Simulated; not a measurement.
# Dielectric response of BaF2 (110) films, part 4 of 4

How well do thin fluorite BaF2 (110) films screen a perpendicular field?

Plane-wave DFT, PBE, built-in PAW (set soft_1); PAW set soft_1 (the session's first sound run).

So far. Step 18 (Relaxing in the field, 27 atoms, units 9, field -0.05 …): The dipole is -0.138 e·Å, and the gap on the mesh 5.447 eV. Step 19 (Response with the atoms relaxed, 27 atoms, units 9): The induced dipole is that of a conductor 18.41 Å thick.

### Step 20. Electronic ε from the series

This step: plane-wave DFT, PBE, built-in PAW (set soft_1); permittivity from the thickness series, atoms held; PAW set soft_1.

Each added layer adds t(1 − 1/ε) to the dipole term, so the slope against thickness gives ε without a choice of where the film ends.

This step gave:

- slope: 0.5754
- intercept of the fit: 1.530 Å
- ε of the interior: 2.355

Equivalent conductor thickness against distance between the outer atoms:

| distance between the outer atoms (Å) | equivalent conductor thickness (Å) |
| --- | --- |
| 6.55 | 5.29 |
| 10.98 | 7.85 |
| 17.65 | 11.7 |

By hand, from the thinnest and the thickest film: slope = (11.683 − 5.293) / (17.650 − 6.546) = 0.575, so ε = 1/(1 − 0.575) = 2.36.

### Step 21. Static ε from the series

This step: plane-wave DFT, PBE, built-in PAW (set soft_1); permittivity from the thickness series, atoms relaxed; PAW set soft_1.

The same fit for the relaxed films. The nearer its slope lies to 1, the more ε hangs on small errors.

This step gave:

- slope: 0.9023
- intercept of the fit: 2.482 Å
- ε of the interior: 10.24

The equivalent conductor thickness by distance between the outer atoms:

| distance between the outer atoms (Å) | equivalent conductor thickness (Å) |
| --- | --- |
| 6.55 | 8.39 |
| 17.65 | 18.4 |

By hand, from the thinnest and the thickest film: slope = (18.407 − 8.388) / (17.649 − 6.546) = 0.902, so ε = 1/(1 − 0.902) = 10.2. One nm of such a film has the capacitance of 3.9/10.2 = 0.38 nm of SiO₂ (its equivalent oxide thickness).

### Step 22. The bulk crystal

This step: plane-wave DFT, PBE, built-in PAW (set soft_1); PAW set soft_1.

System of this step: fluorite BaF2. It takes space group Fm-3m (No. 225, cubic). Conventional cell: a = 6.200 Å, b = 6.200 Å, c = 6.200 Å, α = 90.00°, β = 90.00°, γ = 90.00°. Ba has 8 F at 2.68 Å nearest. F has 4 Ba at 2.68 Å nearest. Farther neighbours and most contacts between anions are not listed.

Band edges are better read in the bulk than in a thin slab, where confinement and surface states shift them. The bulk run gives them against its mean potential.

input.yaml reads:

```yaml
crystal:
  lattice:
    - [0.0, 3.1, 3.1]
    - [3.1, 0.0, 3.1]
    - [3.1, 3.1, 0.0]
  atoms:
    - { symbol: Ba, position: [0.0, 0.0, 0.0] }
    - { symbol: F, position: [0.25, 0.25, 0.25] }
    - { symbol: F, position: [0.75, 0.75, 0.75] }
kpoints:
  mp_grid: { grid: [8, 8, 8] }
  band_path: { path: [VBM, CBM], npoints: 1 }
hamiltonian:
  xc: pbe
  pseudopotentials: { kind: paw, paw: { folder: soft_1 } }
scf:
  occupations: { method: fixed }
  convergence: { dr2_threshold: 1.0e-09 }
output:
  eigenvalues: true
checkpoint:
  write: bulk.run
  compress: false
  write_wavefunctions: false
```

Command:

```console
> dft run input.yaml --threads 4 --pin off --max-ram 8192MiB --backend cpu --events-out ev --progress --plain --runs-dir out
```

Numbers of over 12 decimals in the logs are rounded to 6 here.

Output:

```text
[...]
Crystal: 3 atoms, lattice volume = 59.582 Å³
Basis set: ecut = 420 eV, 1211 PW (Γ)
Bands: 16, of which v1, the nominal top of the filled ones, is band 12 counted from 1 (11 counted from 0)
Symmetry: 48 space group operations
[...]
k-points: 29 of 512
[...]
SCF iter   1: F=—  HF=-7575.418740 eV  |F-HF|=—  |Δ(HF+E_count)|=         —  Δρ=1.42e-1  dr2=1.08e1  ethr=3.10e-3  ⟨swp⟩=5.1  Hψ=2414  notcnv=0  defer=33
[...]
SCF iter   9: F=-7572.570406 eV  HF=-7572.570406 eV  |F-HF|=5.28e-11  |Δ(HF+E_count)|=  2.65e-10  Δρ=3.28e-7  dr2=6.27e-11  ethr=3.43e-12  ⟨swp⟩=1.0  Hψ=1281  notcnv=0
SCF 1 converged in 9 iterations: F = -7572.570406 eV  dr2 = 6.27e-11
[...]
SCF converged after 9 iterations
Free energy (F): -7572.570406 eV
[...]
Internal energy: -7572.570406 eV  (E = F + TS)
E sigma→0 (E₀):  -7572.570406 eV
Fermi energy:    3.136896 eV
[...]
--- Band table (eV; the first three rows and the last of 29) ---
  k-point 0: bands = [... 8 lower, 1.6605, 3.0399, 3.0399, 3.0399, 9.9660, 12.4073, 12.4073, 14.5970]
  k-point 1: bands = [... 8 lower, 1.8211, 2.9353, 3.0205, 3.0205, 10.3173, 12.3894, 12.3894, 14.3902]
  k-point 2: bands = [... 8 lower, 2.2090, 2.7221, 2.9826, 2.9826, 11.1199, 12.3706, 12.3706, 13.9292]
  k-point 28: bands = [... 8 lower, 2.7889, 2.7889, 2.8363, 2.9227, 10.7159, 12.9841, 13.0836, 13.0836]
```

Elapsed: 1.5 s, on 4 threads of Arm Neoverse V1, shared host; peak memory 0.31 GiB.

This step gave:

| Item | Value |
| --- | --- |
| gap on the k-mesh | 6.829 eV |
| gap along the path | 6.827 eV |
| smallest direct gap along the path | 6.926 eV |
| gap, the smaller of path and mesh | 6.827 eV |

The gap is 6.83 eV.

### Step 23. Band edges against the vacuum, levels PBE

This step: plane-wave DFT, PBE, built-in PAW (set soft_1); band edges against the vacuum, bulk levels by PBE; PAW set soft_1.

System of this step: BaF2 (110), 9 units. The cell holds 27 atoms: 9 Ba and 18 F. Its edges and angles: a = 4.384 Å, b = 6.200 Å, c = 35.536 Å, α = 90.0°, β = 90.0°, γ = 90.0°. It derives from BaF2 (fluorite BaF2). Vacuum lies along c.

The averaged potential in the middle of the thickest slab ties the bulk's levels to the vacuum level.

align.yaml reads:

```yaml
surface:
  bulk: { run: bulk.run }
  slab: { run: rel9.run, axis: 3 }
  face: plus
  period: 2.19203
```

Command:

```console
> dft align-bands align.yaml -- --threads 4 --pin off
```

Output:

```text
plus face
ionisation energy 6.670 eV
electron affinity -0.157 eV
  bulk: levels by pbe on the potential of pbe; from 16.67 to 18.86 Å its average varies by 0.1211 eV and climbs by +0.0000; the bulk's density to 1.47 % (its layers are strained against the bulk's: take a thicker slab or side, or run the bulk at their strain); the bulk's run parts from the cell's at basis.xc_grid
  vacuum: slopes by 0.0000 eV/Å; line-up 6.3918 eV
  the slab's own level stands +0.293 eV from the bulk's
  of the slab's run: its band edges are its mesh's, and a band can turn off it. A run with kpoints.band_path: { path: [VBM, CBM], npoints: 1 } finds the zone's; the potential's macroscopic average varies by 0.1211 eV from 16.672 to 18.864 Å, more than 0.03 eV: the crystal is too thin there to have an interior, or the window reaches out of it, or the period is not the layers'
```

Run time: 0.08 s. Hardware: 4 threads.

Numbers from this step:

```
ionisation energy : 6.670 eV
electron affinity : -0.1574 eV
slab level shift  : 0.2931 eV
```

Check by hand: ionisation energy less affinity, 6.67 − (-0.16) = 6.83 eV, is the bulk gap at this level.

The program warns that the averaged potential varies by 0.12 eV in the slab's middle, which these edges carry as an error.

### Step 24. The bulk with HSE06

This step: plane-wave DFT, HSE06, built-in PAW (set soft_1); PAW set soft_1.

System of this step: fluorite BaF2. It takes space group Fm-3m (No. 225, cubic). Conventional cell: a = 6.200 Å, b = 6.200 Å, c = 6.200 Å, α = 90.00°, β = 90.00°, γ = 90.00°. Nearest to Ba lie 8 F at 2.68 Å. F has 4 Ba at 2.68 Å nearest. Farther neighbours and most contacts between anions are not listed.

A hybrid functional removes part of the gap error, and is affordable in the small bulk cell.

input.yaml, the sections that differ from step 22:

```yaml
kpoints:
  mp_grid: { grid: [6, 6, 6] }
hamiltonian:
  xc: hse06
  pseudopotentials: { kind: paw, paw: { folder: soft_1 } }
scf:
  occupations: { method: fixed }
  convergence: { dr2_threshold: 1.0e-08 }
checkpoint:
  write: bulk-hse.run
  compress: false
  write_wavefunctions: false
# crystal, output: as in step 22
```

Command:

```console
> dft run input.yaml --threads 4 --pin off --max-ram 8192MiB --backend cpu --events-out ev --progress --plain --runs-dir out
```

Output:

```text
[...]
davidson cushion auto → on  (no smearing: the cushion is to keep the highest requested band from converging to the state above it; pin scf.eigensolver.cushion to override)
Crystal: 3 atoms, lattice volume = 59.582 Å³
Basis set: ecut = 420 eV, 1211 PW (Γ)
Bands: 16, of which v1, the nominal top of the filled ones, is band 12 counted from 1 (11 counted from 0)
Symmetry: 48 space group operations
[...]
k-points: 16 of 216
[...]
SCF iter   1: F=—  HF=-7575.333568 eV  |F-HF|=—  |Δ(HF+E_count)|=         —  Δρ=1.41e-1  dr2=1.05e1  ethr=1.00e-1  ⟨swp⟩=6.6  Hψ=974  notcnv=0
[...]
SCF iter   5: F=-7572.571093 eV  HF=-7572.571203 eV  |F-HF|=1.10e-4  |Δ(HF+E_count)|=   1.97e-4  Δρ=8.74e-4  dr2=3.32e-4  ethr=7.81e-5  ⟨swp⟩=4.0  Hψ=739  notcnv=0  defer=1
SCF 1 stopped early in 5 iterations: F = -7572.571093 eV  dr2 = 3.32e-4
[...]
Exchange kernel: α = 0.2500, screened, ω = 0.2079 Å⁻¹, Wigner–Seitz truncation, v(0) = 1046.8628 eV·Å³, q-mesh 6×6×6, nearest image of the exchange supercell L = 26.30 Å, pair-density grid 18×18×18, without the augmentation charges, whose exchange is taken in its separable form by FFT convolution over the k-point mesh (sized by the pseudopotential files, 24×24×24 at the most), smooth part of the exact exchange by density-matrix convolution
Frozen-core exchange: fock
SCF iter   1: F=—  HF=-7577.128216 eV  |F-HF|=—  |Δ(HF+E_count)|=         —  Δρ=9.12e-3  dr2=6.52e-2  ethr=1.38e-5  ⟨swp⟩=7.1  Hψ=1263  notcnv=0
[...]
SCF iter   6: F=-7577.114049 eV  HF=-7577.114052 eV  |F-HF|=2.48e-6  |Δ(HF+E_count)|=   4.02e-5  Δρ=7.82e-5  dr2=2.86e-6  ethr=4.10e-8  ⟨swp⟩=4.0  Hψ=885  notcnv=0
SCF 2 stopped early in 6 iterations: F = -7577.114049 eV  dr2 = 2.86e-6
[...]
hybrid outer 1: dexx = +7.628e-3 eV, tail = 1.88e-5 eV
[...]
Frozen-core exchange: fock
SCF iter   1: F=—  HF=-7577.114169 eV  |F-HF|=—  |Δ(HF+E_count)|=         —  Δρ=1.28e-4  dr2=4.03e-6  ethr=3.93e-7  ⟨swp⟩=3.3  Hψ=645  notcnv=0
[...]
SCF iter   5: F=-7577.114169 eV  HF=-7577.114169 eV  |F-HF|=2.73e-12  |Δ(HF+E_count)|=   2.88e-9  Δρ=1.53e-7  dr2=5.29e-10  ethr=4.03e-11  ⟨swp⟩=3.0  Hψ=669  notcnv=0
SCF 3 converged in 5 iterations: F = -7577.114169 eV  dr2 = 5.29e-10
hybrid outer 2: dexx = +2.809e-7 eV, tail = 6.70e-9 eV, Δε = 2.57e-3 eV (about 5.78e-5 eV left of the loop's levels)
hybrid SCF converged: 2 outer / 11 inner (+5 warm-up), last move |dexx| = 2.81e-7 eV, tail = 6.70e-9 eV
[...]
Free energy (F): -7577.114169 eV
Frozen-core exchange: fock
[...]
Internal energy: -7577.114169 eV  (E = F + TS)
E sigma→0 (E₀):  -7577.114169 eV
Fermi energy:    1.568031 eV
[...]
--- Band table (eV; the first three rows and the last of 16) ---
  k-point 0: bands = [... 8 lower, 0.0406, 1.4851, 1.4851, 1.4851, 10.3475, 12.9656, 12.9656, 15.3147]
  k-point 1: bands = [... 8 lower, 0.3355, 1.3109, 1.4570, 1.4570, 10.9432, 12.9360, 12.9360, 14.9587]
  k-point 2: bands = [... 8 lower, 0.9078, 1.0366, 1.4219, 1.4219, 12.0565, 12.9247, 12.9247, 14.1253]
  k-point 15: bands = [... 8 lower, 1.2178, 1.2352, 1.2637, 1.3552, 11.0225, 13.1913, 13.7996, 14.3617]
```

Wall time 9.9 s (4 threads); peak memory 1.9 GiB.

This step gave:

| Quantity | Value |
| --- | --- |
| gap on the k-mesh | 8.779 eV |

The gap is 8.78 eV.

### Step 25. Band edges against the vacuum, levels HSE06

This step: plane-wave DFT, PBE, built-in PAW (set soft_1); band edges against the vacuum, bulk levels by HSE06; PAW set soft_1.

System of this step: BaF2 (110), 9 units. The cell holds 27 atoms: 9 Ba and 18 F. Its edges and angles: a = 4.384 Å, b = 6.200 Å, c = 35.536 Å, α = 90.0°, β = 90.0°, γ = 90.0°. It derives from BaF2 (fluorite BaF2). Vacuum lies along c.

The same line-up with the hybrid's levels.

align.yaml reads:

```yaml
surface:
  bulk: { run: bulk.run, levels_from: { run: bulk-hse.run } }
  slab: { run: rel9.run, axis: 3 }
  face: plus
  period: 2.19203
```

Command:

```console
> dft align-bands align.yaml -- --threads 4 --pin off
```

Output:

```text
plus face
ionisation energy 8.241 eV
electron affinity -0.539 eV
  bulk: levels by hse06 on the potential of pbe; from 16.67 to 18.86 Å its average varies by 0.1211 eV and climbs by +0.0000; the bulk's density to 1.47 % (its layers are strained against the bulk's: take a thicker slab or side, or run the bulk at their strain); the bulk's run parts from the cell's at basis.xc_grid, basis.xc_grid of the levels' run
  vacuum: slopes by 0.0000 eV/Å; line-up 6.3918 eV
  of the bulk's run: of the levels' run: its band edges are its mesh's, and a band can turn off it. A run with kpoints.band_path: { path: [VBM, CBM], npoints: 1 } finds the zone's; its band edges are of a coarser mesh than the slab's or the interface's, whose density can shift them: a run under levels_from is taken as it is
[...]
```

The job ended after 0.09 s (4 threads).

Numbers from this step:

| Item | Value |
| --- | --- |
| ionisation energy | 8.241 eV |
| electron affinity | -0.5388 eV |

Check by hand: ionisation energy less affinity, 8.24 − (-0.54) = 8.78 eV, is the bulk gap at this level.

The program warns that the averaged potential varies by 0.12 eV in the slab's middle, which these edges carry as an error.

### Step 26. Varying the input: scf.lower_state_search = "light"

This step: plane-wave DFT, PBE, built-in PAW (set soft_1).

System of this step: BaF2 (110), 4 units. The cell holds 12 atoms: 4 Ba and 8 F. Cell: a = 4.384 Å, b = 6.200 Å, c = 24.576 Å, α = 90.0°, β = 90.0°, γ = 90.0°. It derives from BaF2 (fluorite BaF2). Vacuum lies along c.

A run with a changed input: it repeats the earlier run at 0.05 V/Å, 4 units with scf.lower_state_search to light.

input.yaml reads:

```yaml
crystal:
  lattice:
    - [4.38406204, 0.0, 0.0]
    - [0.0, 6.2, 0.0]
    - [0.0, 0.0, 24.576093065]
  atoms:
    - { symbol: Ba, position: [0.5, 0.5, 0.3713676118] }
    - { symbol: F, position: [0.0, 0.7339969188, 0.3668169458] }
    - { symbol: F, position: [0.0, 0.2660030812, 0.3668169458] }
    - { symbol: Ba, position: [0.0, 0.0, 0.4505463401] }
    - { symbol: F, position: [0.5, 0.2525757445, 0.4556773022] }
    - { symbol: F, position: [0.5, 0.7474242555, 0.4556773022] }
    - { symbol: Ba, position: [0.5, 0.5, 0.5494536595] }
    - { symbol: F, position: [0.0, 0.7525757451, 0.5443226994] }
    - { symbol: F, position: [0.0, 0.2474242549, 0.5443226994] }
    - { symbol: Ba, position: [0.0, 0.0, 0.6286323876] }
    - { symbol: F, position: [0.5, 0.2339969217, 0.6331830531] }
    - { symbol: F, position: [0.5, 0.7660030783, 0.6331830531] }
kpoints:
  mp_grid: { grid: [6, 4, 1] }
hamiltonian:
  xc: pbe
  pseudopotentials: { kind: paw, paw: { folder: soft_1 } }
scf:
  occupations: { method: fixed }
  convergence: { dr2_threshold: 1.0e-10 }
  lower_state_search: light
efield:
  axis: 3
  dipole_correction: true
  ramp_position: 0.97
  ramp_width: 0.06
  amplitude: 0.05
output:
  write_potential: true
  write_density: true
  volumetric_format: npy
```

Command:

```console
> dft run input.yaml --threads 4 --pin off --max-ram 8192MiB --backend cpu --events-out ev --progress --plain --runs-dir out
```

Output:

```text
[...]
Crystal: 12 atoms, lattice volume = 668.007 Å³
Basis set: ecut = 420 eV, 13069 PW (Γ)
Bands: 60, of which v1, the nominal top of the filled ones, is band 48 counted from 1 (47 counted from 0)
Symmetry: 4 space group operations
k-points: 12 of 24
[...]
SCF iter   1: F=—  HF=-30297.778967 eV  |F-HF|=—  |Δ(HF+E_count)|=         —  Δρ=6.17e-2  dr2=2.81e1  ethr=3.10e-3  p=0.072 e·Å  D=1.96e-2 V/Å  ΔV_dip=-0.48 eV  dr2_dipole=6.33e-4  V_vac-E_F(+/−)=13.87/13.23 eV  ⟨swp⟩=5.9  Hψ=2688  notcnv=0  defer=115
[...]
SCF iter  12: F=-30288.922870 eV  HF=-30288.922870 eV  |F-HF|=7.28e-11  |Δ(HF+E_count)|=   1.02e-9  Δρ=1.65e-7  dr2=6.95e-11  ethr=1.00e-12  p=0.040 e·Å  D=1.08e-2 V/Å  ΔV_dip=-0.26 eV  dr2_dipole=1.83e-14  V_vac-E_F(+/−)=6.81/5.95 eV  ⟨swp⟩=18.8  Hψ=4176  notcnv=0
SCF 1 converged in 12 iterations: F = -30288.922870 eV  dr2 = 6.95e-11
[...]
SCF converged after 12 iterations
[...]
Free energy (F): -30288.922870 eV
[...]
Internal energy: -30288.922870 eV  (E = F + TS)
E sigma→0 (E₀):  -30288.922870 eV
Fermi energy:    -2.865003 eV
Dipole field:    D = 0.010769 V/Å  (p = 0.039756 e·Å, saw-weighted, corrected)
Work function:   not extracted (applied field tilts the vacuum); planar V_es + V_field profile in the machine report
[...]
--- Band table (eV; the first three rows and the last of 12) ---
  k-point 0: bands = [... 44 lower, -3.1574, -3.0432, -2.9989, -2.8658, 2.5849, 2.9070, 3.5828, 4.0589, ... 8 higher]
  k-point 1: bands = [... 44 lower, -3.1392, -3.1040, -3.0067, -2.9776, 2.8341, 3.1492, 3.8523, 4.1793, ... 8 higher]
  k-point 2: bands = [... 44 lower, -3.1844, -3.1074, -3.0743, -2.9750, 3.2891, 3.5854, 3.7851, 4.0891, ... 8 higher]
  k-point 11: bands = [... 44 lower, -3.2148, -3.1935, -3.1450, -3.1211, 4.3313, 4.3451, 4.5177, 4.7364, ... 8 higher]
```

It took 21 s on 4 threads; peak memory 1.3 GiB.

This step gave:

| Property | Result |
| --- | --- |
| gap on the k-mesh | 5.450 eV |
| dipole along the normal | 0.03976 e·Å |

| quantity | this run | earlier run | difference |
| --- | --- | --- | --- |
| dipole along the normal (e·Å) | 0.03976 | 0.03976 | 0 |
| gap on the k-mesh (eV) | 5.450 | 5.450 | 0 |

Nothing in the table moves by 0.01 in its unit (for the dipole 0.5 % and 5e-5 e·Å).

### Step 27. The same run with other settings

Another changed input: it repeats the earlier run at 0.05 V/Å, 4 units with kpoints.mp_grid.shift to [0.5, 0.5, 0.0], basis.ecutwfc to 400 eV and scf.lower_state_search to standard.

input.yaml, as its differences from that of step 26:

```diff
@@ -19,3 +19,3 @@
 kpoints:
-  mp_grid: { grid: [6, 4, 1] }
+  mp_grid: { grid: [6, 4, 1], shift: [0.5, 0.5, 0.0] }
 hamiltonian:
@@ -26,3 +26,3 @@
   convergence: { dr2_threshold: 1.0e-10 }
-  lower_state_search: light
+  lower_state_search: standard
 efield:
@@ -37 +37,3 @@
   volumetric_format: npy
+basis:
+  ecutwfc: "400 eV"
```

Output:

```text
Warning: basis.ecutwfc = 400 eV is below the records' recommended 420 eV, and the density's cutoff is lower with it unless basis.ecutrho_ratio is high enough to keep the records' density cutoff: compare with a run at a higher cutoff
[...]
Crystal: 12 atoms, lattice volume = 668.007 Å³
Basis set: ecut = 400 eV, 12139 PW (Γ)
Bands: 60, of which v1, the nominal top of the filled ones, is band 48 counted from 1 (47 counted from 0)
Symmetry: 4 space group operations
k-points: 6 of 24
[...]
SCF iter   1: F=—  HF=-30297.728241 eV  |F-HF|=—  |Δ(HF+E_count)|=         —  Δρ=6.15e-2  dr2=2.81e1  ethr=3.10e-3  p=0.072 e·Å  D=1.96e-2 V/Å  ΔV_dip=-0.48 eV  dr2_dipole=6.33e-4  V_vac-E_F(+/−)=13.89/13.24 eV  ⟨swp⟩=6.0  Hψ=1354  notcnv=0  defer=53
[...]
SCF iter  12: F=-30288.881164 eV  HF=-30288.881164 eV  |F-HF|=5.82e-11  |Δ(HF+E_count)|=   1.54e-9  Δρ=1.72e-7  dr2=7.61e-11  ethr=1.00e-12  p=0.040 e·Å  D=1.08e-2 V/Å  ΔV_dip=-0.26 eV  dr2_dipole=3.84e-15  V_vac-E_F(+/−)=6.84/5.98 eV  ⟨swp⟩=18.7  Hψ=2145  notcnv=0
SCF 1 converged in 12 iterations: F = -30288.881164 eV  dr2 = 7.61e-11
[...]
SCF converged after 12 iterations
[...]
Free energy (F): -30288.881164 eV
[...]
Internal energy: -30288.881164 eV  (E = F + TS)
E sigma→0 (E₀):  -30288.881164 eV
Fermi energy:    -2.890597 eV
Dipole field:    D = 0.010769 V/Å  (p = 0.039755 e·Å, saw-weighted, corrected)
Work function:   not extracted (applied field tilts the vacuum); planar V_es + V_field profile in the machine report
[...]
--- Band table (eV; the first three rows and the last of 6) ---
  k-point 0: bands = [... 44 lower, -3.1655, -3.0555, -3.0268, -2.8955, 2.7067, 3.0265, 3.6854, 4.1281, ... 8 higher]
  k-point 1: bands = [... 44 lower, -3.1763, -3.1262, -3.0518, -2.9897, 3.1446, 3.4530, 4.0203, 4.2057, ... 8 higher]
  k-point 2: bands = [... 44 lower, -3.2152, -3.1585, -3.0234, -2.8906, 3.1267, 3.4393, 4.1216, 4.2436, ... 8 higher]
  k-point 5: bands = [... 44 lower, -3.2275, -3.1724, -3.1413, -3.0438, 4.1136, 4.3301, 4.3531, 4.4623, ... 8 higher]
```

Elapsed: 12 s, on 4 threads; peak memory 1 GiB; 47 s of CPU time.

This step gave:

* gap on the k-mesh: 5.597 eV

| quantity | this run | earlier run | difference |
| --- | --- | --- | --- |
| dipole along the normal (e·Å) | 0.03976 | 0.03976 | -8.9e-7 |
| gap on the k-mesh (eV) | 5.597 | 5.450 | 0.15 |

What moves beyond 0.01 in its unit (for the dipole 0.5 % and 5e-5 e·Å): gap on the k-mesh (+0.147 eV).

### Step 28. Summary of results

```json
{"electronic ε from the thickness series": "2.36", "static ε from the thickness series": "10.2", "local electronic ε, middle of 9 units": "2.34", "ionisation energy, levels by PBE": "6.67 eV", "electron affinity, levels by PBE": "-0.157 eV", "ionisation energy, levels by HSE06": "8.24 eV", "electron affinity, levels by HSE06": "-0.539 eV"}
```

The films give an electronic ε of 2.36 and a static ε of 10.2. The slope of the series and the field inside the thickest film give 2.36 and 2.34, in agreement. Ions raise ε from 2.36 to 10.2. The static value rests on two thicknesses alone. HSE06 levels deepen the valence edge by 1.57 eV on the same PBE surface dipole. The bulk conduction edge lies above the vacuum level: a negative electron affinity. The alignment warns that the averaged potential still varies by 0.12 eV in the slab's middle, which the band edges carry as an error. The in-plane lattice constants are held at typed bulk values. Semilocal functionals tend to overestimate the electronic ε a little.

[Logs are printed without paths, hosts, clocks, repeated set-up lines and the standing remarks that a program may print on its own settings, such as how far it seeks lower states.]

[Hosts, paths, dates, database ids (printed as entryN), source tags and the programs' standing remarks are cut or masked in the printed files.]

[Maps of the electrostatic potential energy from the program leave out the sawtooth potential of an applied field or a dipole correction, so their vacuum need not be flat; planar profiles and work functions include it.]
